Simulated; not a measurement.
**linear Fe chain: how converged is the conductance?**

Aim: which of lead length, box width, cutoff and smearing moves the conductance, and what does each cost?

Method: DFT PBE, plane waves, PAW; relaxation of a chain's period, in the first sound run; inputs show where later runs differ.

## Step 1: Set-up

The cell holds 1 atom: 1 Fe. Cell: a = 7.500 Å, b = 7.500 Å, c = 2.455 Å, α = 90.0°, β = 90.0°, γ = 90.0°. Vacuum lies along a and b. The structure's axis is c.

Structure file:

```cif
data_structure
_symmetry_space_group_name_H-M 'P 1'
_symmetry_Int_Tables_number 1
_cell_length_a 7.5000
_cell_length_b 7.5000
_cell_length_c 2.4552
_cell_angle_alpha 90.000
_cell_angle_beta 90.000
_cell_angle_gamma 90.000
_cell_volume 138.10
loop_
_atom_site_label
_atom_site_type_symbol
_atom_site_fract_x
_atom_site_fract_y
_atom_site_fract_z
_atom_site_occupancy
Fe1 Fe 0.50000 0.50000 0.00000 1
```

## Step 2: Relaxing the period

Band widths follow the bond lengths, so the chain is relaxed first. The atoms and the third cell vector are free; the box across stays fixed as vacuum. Moments are seeded so that a magnetic state can form if it lies lower. A Fermi-Dirac smearing is set since the result may be a metal. The pressure printed is a third of the stress's trace over the whole box, vacuum included; only the stress along the axis is relaxed.

input.yaml

```yaml
crystal:
  lattice:
    - [7.5, 0.0, 0.0]
    - [0.0, 7.5, 0.0]
    - [0.0, 0.0, 2.4552]
  atoms:
    - { symbol: Fe, position: [0.5, 0.5, 0.0], spin: 3.0 }
magnetization:
  spin_polarized: true
kpoints:
  mp_grid: { grid: [1, 1, 33] }
scf:
  occupations: { method: fermi_dirac, width: 0.05 }
hamiltonian:
  xc: pbe
relax:
  cell: { fix: [a, b, alpha, beta, gamma] }
  max_steps: 60
```

On the command line:

```bash
$ dft run input.yaml --threads 4 --pin off --max-ram 8192MiB --backend cpu --events-out ev --progress --plain --runs-dir out
```

Numbers of over 12 decimals in the logs are rounded to 6 here.

Log:

```text
Engine: dft, aarch64-unknown-linux-gnu
Pseudopotentials: kind: paw
Pseudopotential: Fe, paw, valence charge 16, recommended cutoff 420 eV (normal), Fe.paw
Functional definition: PBE
  parameter kappa = 0.804
  parameter beta = 0.066725
  exchange = pbe_x(kappa = kappa, mu = beta*pi^2/3)
  correlation = pbe_c(beta = beta)
Crystal: 1 atoms, lattice volume = 138.105 Å³
Basis set: ecut = 420 eV, 2681 PW (Γ), exchange–correlation on 108×108×36 points (8 copies of the dense FFT grid, shifted against one another)
Bands: 14, of which v1, the nominal top of the filled ones, is band 8 counted from 1 (7 counted from 0)
Symmetry: 16 space group operations
Space group: P4/mmm (ITA 123), of the structure as read, at distance tolerance 5.2e-5 Å
Magnetic group: BNS 123.339 (UNI 999), of the structure as read, at distance tolerance 5.2e-5 Å
k-points: 17 of 33
Non-local potential: Fe, projectors of the file, l = 0: 3, l = 1: 2, l = 2: 3, l = 3: 1
PAW form: soft (Blöchl's): semilocal exchange-correlation on the pseudo side does not see the compensation charge
PAW one-centre angular grid: Fe, 590 points (default); XC on 64 Gauss nodes
Initial density: superposition of atomic densities (neutral atoms: chi_scale 0, normalization atom)
Starting moments: Σ|m| = 3 μB on 1 of 1 site
Initial wavefunctions: pseudopotential atomic-orbital guess
Functional: x = pbe(κ = 0.804, μ = 0.219515), c = pbe(β = 0.066725)
SCF iter   1: F=—  HF=-4476.457080 eV  |F-HF|=—  |Δ(HF+E_count)|=         —  Δρ=2.84e-2 (↑2.84e-2 ↓1.73e-2)  dr2=1.28e0  dr2_m=4.54e-1  M=3.444 μB ∫|m|=3.450 μB  β_m=0.30  ethr=3.10e-3  ⟨swp⟩=5.3  Hψ=2705  notcnv=0
Mixer restart at iter 1: flushing history
preconditioner: auto → LDOS  [metal: Δε(μ)=0.018 eV  Ē_g=5.760 eV  σ=0.050 eV  W_gap=0.09  n_scr=20 (ndim 8)  ℏωp=8.9 eV  f_vac=0.670  D(μ)=4.97/eV (n_scr^D=28)]
spin=Collinear: LDOS preconditioning applied to the charge; magnetization (m = ρ↑ − ρ↓) channel mixes plain (no charge-response kernel on spin).
SCF iter   2: F=—  HF=-4476.757394 eV  |F-HF|=—  |Δ(HF+E_count)|=   3.00e-1  Δρ=1.62e-2 (↑1.62e-2 ↓1.42e-2)  dr2=4.07e-1  dr2_m=2.33e-1  M=3.473 μB ∫|m|=3.481 μB  β_m=0.55  ethr=3.10e-3  ⟨swp⟩=2.6  Hψ=1076  notcnv=0  defer=6
SCF iter   3: F=—  HF=-4477.140730 eV  |F-HF|=—  |Δ(HF+E_count)|=   3.83e-1  Δρ=3.51e-3 (↑3.51e-3 ↓3.42e-3)  dr2=1.80e-2  dr2_m=9.13e-3  M=3.412 μB ∫|m|=3.432 μB  β_m=0.58  ethr=2.54e-3  ⟨swp⟩=3.1  Hψ=886  notcnv=0  defer=6
SCF iter   4: F=—  HF=-4477.184567 eV  |F-HF|=—  |Δ(HF+E_count)|=         —  Δρ=2.33e-3 (↑1.04e-3 ↓2.33e-3)  dr2=2.62e-3  dr2_m=2.05e-3  M=3.401 μB ∫|m|=3.425 μB  β_m=0.58  ethr=1.12e-4  ⟨swp⟩=3.0  Hψ=1066  notcnv=0  defer=6
Mixer restart at iter 4: flushing history
SCF iter   5: F=—  HF=-4477.191094 eV  |F-HF|=—  |Δ(HF+E_count)|=   6.53e-3  Δρ=1.54e-3 (↑4.80e-4 ↓1.54e-3)  dr2=7.45e-4  dr2_m=9.26e-4  M=3.396 μB ∫|m|=3.420 μB  β_m=0.79  ethr=1.64e-5  ⟨swp⟩=2.1  Hψ=819  notcnv=0  defer=6
SCF iter   6: F=—  HF=-4477.194586 eV  |F-HF|=—  |Δ(HF+E_count)|=   3.49e-3  Δρ=5.18e-4 (↑3.47e-4 ↓5.18e-4)  dr2=2.59e-4  dr2_m=9.40e-5  M=3.395 μB ∫|m|=3.418 μB  β_m=0.79  ethr=4.65e-6  ⟨swp⟩=2.1  Hψ=949  notcnv=0  defer=6
SCF iter   7: F=—  HF=-4477.194666 eV  |F-HF|=—  |Δ(HF+E_count)|=   8.01e-5  Δρ=3.05e-4 (↑1.60e-4 ↓3.05e-4)  dr2=9.61e-5  dr2_m=3.35e-5  M=3.395 μB ∫|m|=3.418 μB  β_m=0.90  ethr=1.62e-6  ⟨swp⟩=2.0  Hψ=911  notcnv=0  defer=6
SCF iter   8: F=—  HF=-4477.194678 eV  |F-HF|=—  |Δ(HF+E_count)|=   1.16e-5  Δρ=1.33e-4 (↑6.12e-5 ↓1.33e-4)  dr2=6.01e-6  dr2_m=9.58e-6  M=3.395 μB ∫|m|=3.418 μB  β_m=0.82  ethr=6.01e-7  ⟨swp⟩=2.0  Hψ=786  notcnv=0  defer=6
SCF iter   9: F=—  HF=-4477.194698 eV  |F-HF|=—  |Δ(HF+E_count)|=   1.97e-5  Δρ=9.26e-5 (↑1.59e-5 ↓9.26e-5)  dr2=1.94e-6  dr2_m=3.29e-6  M=3.395 μB ∫|m|=3.418 μB  β_m=0.91  ethr=3.76e-8  ⟨swp⟩=2.1  Hψ=845  notcnv=0  defer=6
SCF iter  10: F=—  HF=-4477.194706 eV  |F-HF|=—  |Δ(HF+E_count)|=   8.05e-6  Δρ=2.65e-5 (↑7.43e-6 ↓2.65e-5)  dr2=4.98e-7  dr2_m=2.01e-7  M=3.395 μB ∫|m|=3.418 μB  β_m=0.96  ethr=1.21e-8  ⟨swp⟩=2.0  Hψ=893  notcnv=0  defer=6
SCF iter  11: F=—  HF=-4477.194706 eV  |F-HF|=—  |Δ(HF+E_count)|=   5.81e-7  Δρ=3.88e-6 (↑2.05e-6 ↓3.88e-6)  dr2=7.30e-9  dr2_m=7.29e-9  M=3.395 μB ∫|m|=3.418 μB  β_m=0.97  ethr=3.11e-9  ⟨swp⟩=2.0  Hψ=770  notcnv=0  defer=6
SCF iter  12: F=-4477.194706 eV  HF=-4477.194706 eV  |F-HF|=8.02e-9  |Δ(HF+E_count)|=   2.81e-9  Δρ=1.85e-6 (↑1.79e-6 ↓1.85e-6)  dr2=9.93e-9  dr2_m=7.83e-10  M=3.395 μB ∫|m|=3.418 μB  ethr=4.57e-11  ⟨swp⟩=1.6  Hψ=1425  notcnv=0
SCF 1 converged in 12 iterations: F = -4477.194706 eV  dr2 = 9.93e-9
  greatest PAW one-centre occupation: 1.004 electrons in one spin orbital (limit 2), on the Fe atom at site 0 (counted from 0), in its partial waves of l = 1
relax step   1: F+E_penalty+E_count = -4477.19470630 eV  Δ(F+E_penalty+E_count) = +0.000e0 eV  max|allowed force component| = 0.000e0 eV/Å  Δτ_max = 0.0000 Å  P = -0.889 GPa  Ω = 138.105 Å³  fix = [a, b, alpha, beta, gamma]  reactions: a -0.180, b -0.180 GPa  (12 SCF iters, dr2 threshold 1.00e-7 eV, accepted)
Crystal: 1 atoms, lattice volume = 134.192 Å³
Basis set: ecut = 420 eV, 2615 PW (Γ), exchange–correlation on 108×108×36 points (8 copies of the dense FFT grid, shifted against one another)
Initial density: handed on by an earlier stage of this run
Starting moments: Σ|m| = 3 μB on 1 of 1 site; this step starts from the density that it was given
Initial wavefunctions: those handed on with the density
iter 1 solved again at ethr=3.14e-5 eV; its pass at ethr=3.10e-3 eV (dr2=5.02e-3 eV) is discarded
SCF iter   1: F=—  HF=-4477.242181 eV  |F-HF|=—  |Δ(HF+E_count)|=         —  Δρ=1.99e-3 (↑9.89e-4 ↓1.99e-3)  dr2=5.90e-3  dr2_m=7.88e-4  M=3.393 μB ∫|m|=3.413 μB  β_m=0.30  ethr=3.14e-5  ⟨swp⟩=2.2  Hψ=3172  notcnv=0
preconditioner: auto → LDOS  [metal: Δε(μ)=0.047 eV  Ē_g=5.840 eV  σ=0.050 eV  W_gap=0.23  n_scr=20 (ndim 8)  ℏωp=9.1 eV  f_vac=0.699  D(μ)=2.36/eV (n_scr^D=12)]
spin=Collinear: LDOS preconditioning applied to the charge; magnetization (m = ρ↑ − ρ↓) channel mixes plain (no charge-response kernel on spin).
SCF iter   2: F=—  HF=-4477.241359 eV  |F-HF|=—  |Δ(HF+E_count)|=   8.23e-4  Δρ=1.30e-3 (↑4.64e-4 ↓1.30e-3)  dr2=1.94e-3  dr2_m=4.04e-4  M=3.393 μB ∫|m|=3.412 μB  β_m=0.53  ethr=3.14e-5  ⟨swp⟩=2.0  Hψ=618  notcnv=0
SCF iter   3: F=—  HF=-4477.241576 eV  |F-HF|=—  |Δ(HF+E_count)|=   2.18e-4  Δρ=2.50e-4 (↑1.94e-4 ↓2.50e-4)  dr2=7.42e-5  dr2_m=3.32e-5  M=3.392 μB ∫|m|=3.411 μB  β_m=0.53  ethr=1.21e-5  ⟨swp⟩=2.2  Hψ=736  notcnv=0
[...]
SCF iter   3: F=—  HF=-4477.272490 eV  |F-HF|=—  |Δ(HF+E_count)|=   5.80e-3  Δρ=1.00e-3 (↑1.00e-3 ↓5.81e-4)  dr2=2.47e-4  dr2_m=6.39e-4  M=3.329 μB ∫|m|=3.346 μB  β_m=0.71  ethr=1.46e-5  ⟨swp⟩=2.2  Hψ=887  notcnv=0
SCF iter   4: F=—  HF=-4477.273074 eV  |F-HF|=—  |Δ(HF+E_count)|=   5.84e-4  Δρ=5.22e-4 (↑1.75e-4 ↓5.22e-4)  dr2=1.75e-4  dr2_m=1.14e-4  M=3.314 μB ∫|m|=3.331 μB  β_m=0.85  ethr=1.55e-6  ⟨swp⟩=2.1  Hψ=946  notcnv=0
SCF iter   5: F=—  HF=-4477.273131 eV  |F-HF|=—  |Δ(HF+E_count)|=   5.65e-5  Δρ=5.52e-5 (↑2.38e-5 ↓5.52e-5)  dr2=9.93e-7  dr2_m=1.55e-6  M=3.311 μB ∫|m|=3.328 μB  β_m=0.93  ethr=1.10e-6  ⟨swp⟩=2.8  Hψ=921  notcnv=0
SCF iter   6: F=—  HF=-4477.273135 eV  |F-HF|=—  |Δ(HF+E_count)|=   4.12e-6  Δρ=2.34e-5 (↑2.31e-5 ↓2.34e-5)  dr2=6.08e-7  dr2_m=4.07e-7  M=3.311 μB ∫|m|=3.328 μB  β_m=0.94  ethr=6.21e-9  ⟨swp⟩=2.4  Hψ=974  notcnv=0
SCF iter   7: F=—  HF=-4477.273135 eV  |F-HF|=—  |Δ(HF+E_count)|=   4.04e-7  Δρ=1.13e-5 (↑2.66e-6 ↓1.13e-5)  dr2=1.14e-7  dr2_m=3.42e-8  M=3.310 μB ∫|m|=3.328 μB  β_m=0.97  ethr=3.80e-9  ⟨swp⟩=2.9  Hψ=825  notcnv=0
SCF iter   8: F=—  HF=-4477.273135 eV  |F-HF|=—  |Δ(HF+E_count)|=   3.71e-8  Δρ=1.07e-6 (↑1.07e-6 ↓5.42e-7)  dr2=2.34e-9  dr2_m=4.10e-10  M=3.310 μB ∫|m|=3.328 μB  β_m=0.94  ethr=7.10e-10  ⟨swp⟩=3.0  Hψ=812  notcnv=0
SCF iter   9: F=-4477.273135 eV  HF=-4477.273135 eV  |F-HF|=2.91e-11  |Δ(HF+E_count)|=   1.01e-9  Δρ=6.67e-7 (↑1.54e-7 ↓6.67e-7)  dr2=1.91e-10  dr2_m=1.27e-10  M=3.310 μB ∫|m|=3.328 μB  ethr=1.46e-11  ⟨swp⟩=1.9  Hψ=1466  notcnv=0
SCF 3 converged in 9 iterations: F = -4477.273135 eV  dr2 = 1.91e-10
  greatest PAW one-centre occupation: 1.005 electrons in one spin orbital (limit 2), on the Fe atom at site 0 (counted from 0), in its partial waves of l = 1
relax step   3: F+E_penalty+E_count = -4477.27313533 eV  Δ(F+E_penalty+E_count) = -3.144e-2 eV  max|allowed force component| = 0.000e0 eV/Å  Δτ_max = 0.0000 Å  P = -0.107 GPa  Ω = 127.460 Å³  energy of the carried Pulay correction = +5.786e-4 eV  fix = [a, b, alpha, beta, gamma]  reactions: a -0.184, b -0.184 GPa  (9 SCF iters, dr2 threshold 1.00e-7 eV, accepted)
Basis set: ecut = 420 eV, 2511 PW (Γ), exchange–correlation on 108×108×32 points (8 copies of the dense FFT grid, shifted against one another)
Initial wavefunctions: pseudopotential atomic-orbital guess (no wavefunctions were taken with the density)
iter 1 solved again at ethr=1.02e-7 eV; its pass at ethr=3.10e-3 eV (dr2=1.64e-5 eV) is discarded
SCF iter   1: F=—  HF=-4477.272479 eV  |F-HF|=—  |Δ(HF+E_count)|=         —  Δρ=7.12e-5 (↑4.36e-5 ↓7.12e-5)  dr2=9.31e-6  dr2_m=4.98e-7  M=3.311 μB ∫|m|=3.329 μB  β_m=0.65  ethr=1.02e-7  ⟨swp⟩=3.1  Hψ=3971  notcnv=0
preconditioner: auto → LDOS  [metal: Δε(μ)=0.044 eV  Ē_g=6.062 eV  σ=0.050 eV  W_gap=0.21  n_scr=8 (ndim 8)  ℏωp=9.3 eV  f_vac=0.704  D(μ)=2.16/eV (n_scr^D=12)]
spin=Collinear: LDOS preconditioning applied to the charge; magnetization (m = ρ↑ − ρ↓) channel mixes plain (no charge-response kernel on spin).
SCF iter   2: F=—  HF=-4477.272480 eV  |F-HF|=—  |Δ(HF+E_count)|=   1.14e-6  Δρ=5.35e-5 (↑5.35e-5 ↓2.89e-5)  dr2=6.53e-6  dr2_m=2.31e-7  M=3.311 μB ∫|m|=3.328 μB  β_m=0.58  ethr=5.82e-8  ⟨swp⟩=2.0  Hψ=784  notcnv=0
SCF iter   3: F=—  HF=-4477.272479 eV  |F-HF|=—  |Δ(HF+E_count)|=   1.57e-6  Δρ=1.57e-5 (↑1.57e-5 ↓1.41e-5)  dr2=3.44e-7  dr2_m=1.58e-7  M=3.310 μB ∫|m|=3.328 μB  β_m=0.63  ethr=4.08e-8  ⟨swp⟩=2.0  Hψ=591  notcnv=0
SCF iter   4: F=—  HF=-4477.272479 eV  |F-HF|=—  |Δ(HF+E_count)|=   5.51e-8  Δρ=1.30e-5 (↑1.30e-5 ↓3.76e-6)  dr2=2.63e-7  dr2_m=4.36e-8  M=3.310 μB ∫|m|=3.328 μB  β_m=0.69  ethr=2.15e-9  ⟨swp⟩=2.1  Hψ=895  notcnv=0
SCF iter   5: F=—  HF=-4477.272479 eV  |F-HF|=—  |Δ(HF+E_count)|=   1.29e-8  Δρ=2.02e-6 (↑2.02e-6 ↓1.49e-6)  dr2=1.99e-9  dr2_m=2.99e-9  M=3.310 μB ∫|m|=3.328 μB  β_m=0.84  ethr=1.65e-9  ⟨swp⟩=2.0  Hψ=681  notcnv=0
SCF iter   6: F=—  HF=-4477.272479 eV  |F-HF|=—  |Δ(HF+E_count)|=   1.29e-8  Δρ=1.32e-6 (↑1.32e-6 ↓6.90e-7)  dr2=8.69e-10  dr2_m=8.61e-10  M=3.310 μB ∫|m|=3.328 μB  β_m=0.92  ethr=1.24e-11  ⟨swp⟩=2.9  Hψ=845  notcnv=0
SCF iter   7: F=—  HF=-4477.272479 eV  |F-HF|=—  |Δ(HF+E_count)|=   9.92e-9  Δρ=3.57e-7 (↑5.89e-8 ↓3.57e-7)  dr2=4.67e-11  dr2_m=4.13e-11  M=3.310 μB ∫|m|=3.328 μB  β_m=0.96  ethr=5.43e-12  ⟨swp⟩=2.6  Hψ=704  notcnv=0
SCF iter   8: F=—  HF=-4477.272479 eV  |F-HF|=—  |Δ(HF+E_count)|=  4.22e-10  Δρ=9.86e-8 (↑9.86e-8 ↓9.77e-8)  dr2=4.82e-12  dr2_m=9.09e-12  M=3.310 μB ∫|m|=3.328 μB  β_m=0.98  ethr=1.00e-12  ⟨swp⟩=2.7  Hψ=733  notcnv=0
SCF iter   9: F=-4477.272479 eV  HF=-4477.272479 eV  |F-HF|=4.00e-11  |Δ(HF+E_count)|=  9.09e-13  Δρ=2.99e-8 (↑2.31e-8 ↓2.99e-8)  dr2=1.81e-13  dr2_m=7.45e-13  M=3.310 μB ∫|m|=3.328 μB  ethr=1.00e-12  ⟨swp⟩=3.8  Hψ=1818  notcnv=0
SCF 4 converged in 9 iterations: F = -4477.272479 eV  dr2 = 1.81e-13
relax step   4: F+E_penalty+E_count = -4477.27247853 eV  Δ(F+E_penalty+E_count) = +6.568e-4 eV  max|allowed force component| = 0.000e0 eV/Å  Δτ_max = 0.0000 Å  P = -0.105 GPa  Ω = 127.460 Å³  fix = [a, b, alpha, beta, gamma]  reactions: a -0.182, b -0.182 GPa  stress off target by 5.00e-2 GPa on what of the cell is left free  SCF on the basis re-selected at this cell (its energy is not comparable with the rows above)  (9 SCF iters)
basis re-selected at this cell: Δ(F+E_penalty+E_count) = +6.568e-4 eV, ΔP = +0.002 GPa vs the last step (what re-selecting the basis moved, of the pressure what is left beyond the Pulay correction that the steps carried, after the strain that the cell walked since its last selection, with what the two solves' SCF thresholds leave and, on support functions, any second-order correction that the steps lacked; it is no measure of the basis error at this ecutwfc). The dense FFT grid was sized anew with the basis: this SCF ran on 54×54×16 points, the steps before it on 54×54×18, so part of this shift can come from that change (see relax.cell in the input reference). [rest of the remark cut]
SCF converged after 9 iterations
Magnetization: 3.3103 μB (9.6551 up, 6.3449 down)
Absolute magnetization: 3.3277 μB (∫|ρ↑−ρ↓|, with the PAW one-centre terms)
Spin contamination: 0.0208 ħ² per cell (⟨S²⟩ above its minimum at these occupations)
Per-site moments (μB) at R_I (Å): [(2.954997, 0.934704)]
Free energy (F): -4477.272479 eV
Harris-Foulkes:  -4477.272479 eV  (|F-HF|=4.00e-11)
Internal energy: -4477.254430 eV  (E = F + TS)
E sigma→0 (E₀):  -4477.263454 eV
Entropy (-TS):   -0.018048 eV (-18.048 meV/atom)
Fermi energy:    -1.857543 eV
--- Per-component energies (eV) ---
  E_band       = -539.028838
  E_kinetic    = 346.045517
  E_local      = -5727.297133  (includes V_loc(G=0)·N_el)
  E_nonlocal   = 229.297731
  E_hartree    = 2534.802610
  E_xc         = -112.884804
  E_vxc        = -144.895495  (∫ρ·V_xc dr)
  E_paw        = -1373.772042  (= ΣΔE_a)
  E_vpaw       = -311.785520  (= ΣTr[D̂ρ^β])
  E_aug_tail   = 0.000827  (compensation charges beyond the density's cutoff)
  E_ewald      = -373.447136
  E_smearing   = -0.018048  (= −TS)
  E_closure    = 0.000000  (closes the sum)
  Σ components = -4477.272479   (vs F -4477.272479, Δ=0.00e0)
--- Forces (eV/Å), atoms counted from 1 ---
  atom   1  Fe     0.00000000     0.00000000     0.00000000
  max |Σ_I F_I| component: 2.27e-28 eV/Å
--- Stress (GPa, compression-positive) ---
       -0.181882       0.000000       0.000000
        0.000000      -0.181882       0.000000
        0.000000       0.000000       0.049961
  P = ⅓ Tr σ = -0.1046 GPa (-1.046 kbar)
--- Relaxed structure (3 steps of the walk, 3 accepted, 1 SCFs on fresh bases) ---
  F+E_penalty+E_count = -4477.27247853 eV   max|allowed force component| = 0.000e0 eV/Å   (the final SCF, on the basis selected at the relaxed cell)
  cell:  # Å, volume = 127.4597 Å³
    - [7.5, 0.0, 0.0]
    - [0.0, 7.5, 0.0]
    - [0.0, 0.0, 2.265950]
  atoms:
    - { symbol: Fe, position: [0.5, 0.5, 0.0] }
```

Run time: 5.1 s. Hardware: 4 threads of Arm Neoverse V2, shared host; peak memory 0.4 GiB.

The steps of the relaxation:

```
step  energy less that of the first step (eV)  largest force component (eV/Å)  pressure (GPa)  volume (Å³)
   1                                   0.0000                          0.0000           -0.89       138.10
   2                                  -0.0470                          0.0000           -0.62       134.19
   3                                  -0.0784                          0.0000           -0.11       127.46
  4*                                  -0.0778                          0.0000           -0.10       127.46
```

Relaxation steps marked * repeat the geometry before them on a plane-wave basis chosen anew for their cell, so energy and pressure can jump there.

| cell as run | before | after | change |
| --- | --- | --- | --- |
| c (Å) | 2.455 | 2.266 | -7.7 % |

The relaxed structure:

```cif
data_structure
_symmetry_space_group_name_H-M 'P 1'
_symmetry_Int_Tables_number 1
_cell_length_a 7.5000
_cell_length_b 7.5000
_cell_length_c 2.2659
_cell_angle_alpha 90.000
_cell_angle_beta 90.000
_cell_angle_gamma 90.000
_cell_volume 127.46
loop_
_atom_site_label
_atom_site_type_symbol
_atom_site_fract_x
_atom_site_fract_y
_atom_site_fract_z
_atom_site_occupancy
Fe1 Fe 0.50000 0.50000 0.00000 1
```

This step gave:

```
energy at zero smearing    : -4477.2635 eV
total moment               : 3.310 μB
absolute moment            : 3.328 μB
cell length along the wire : 2.266 Å
```

Site moment by atom:

```
atom  site moment (μB)
 Fe1              2.95
```

The cell's length comes to 2.266 Å with an absolute moment of 3.33 μB a cell.

(Continued in part 2 of 4.)

[Logs are printed without paths, hosts, clocks, repeated set-up lines and the standing remarks that a program may print on its own settings, such as how far it seeks lower states.]

[Hosts, paths, dates, database ids (printed as entryN), source tags and the programs' standing remarks are cut or masked in the printed files.]
